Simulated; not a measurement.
Entries from a set of simulations; values are calculated unless marked as measured. Some values are withheld and marked by numbers in brackets.

```
! title: How Sr(111) screens a field
! method: plane-wave DFT, LDA, built-in PAW (and 1 further level or step)
! program: unnamed code
! settings of one run: cutoff 420 eV, 12×12×1 k-mesh, smearing width 0.1 eV, metal Sr, face 111, 9 layers
! cost: 8 runs, 9.4 min in all on 2 threads of Arm Neoverse V1, shared host (the runs of this entry)
! notes: The program’s warnings: xc potential rough in thin density. The atoms are held at bulk positions with the tabulated experimental lattice constant.
! work function: 2.81 eV
! image plane, upper face: [1]
! induced electrons on the upper face over ε₀E: -0.996
! equivalent conductor thickness p/(ε₀AE): 33.5 Å
! inner field over outer field: -3.3e-4
CELL_PARAMETERS angstrom
4.29921 0.00000 0.00000
2.14960 3.72322 0.00000
0.00000 0.00000 46.08232
ATOMIC_POSITIONS crystal
Sr 0.33333 0.33333 0.19530
Sr 0.66667 0.66667 0.27148
Sr 0.00000 0.00000 0.34765
Sr 0.33333 0.33333 0.42383
Sr 0.66667 0.66667 0.50000
Sr 0.00000 0.00000 0.57617
Sr 0.33333 0.33333 0.65235
Sr 0.66667 0.66667 0.72852
Sr 0.00000 0.00000 0.80470
```

Q: Give the missing entries.

[1] image plane, upper face (Sr(111)): 2.72 Å. The induced charge has its centre 2.72 Å outside the outermost atoms; this is the plane from which a capacitor's gap or an image potential counts.

[Logs are printed without paths, hosts, clocks, repeated set-up lines and the standing remarks that a program may print on its own settings, such as how far it seeks lower states.]

[Hosts, paths, dates, database ids (printed as entryN), source tags and the programs' standing remarks are cut or masked in the printed files.]

[Maps of the electrostatic potential energy from the program leave out the sawtooth potential of an applied field or a dipole correction, so their vacuum need not be flat; planar profiles and work functions include it.]
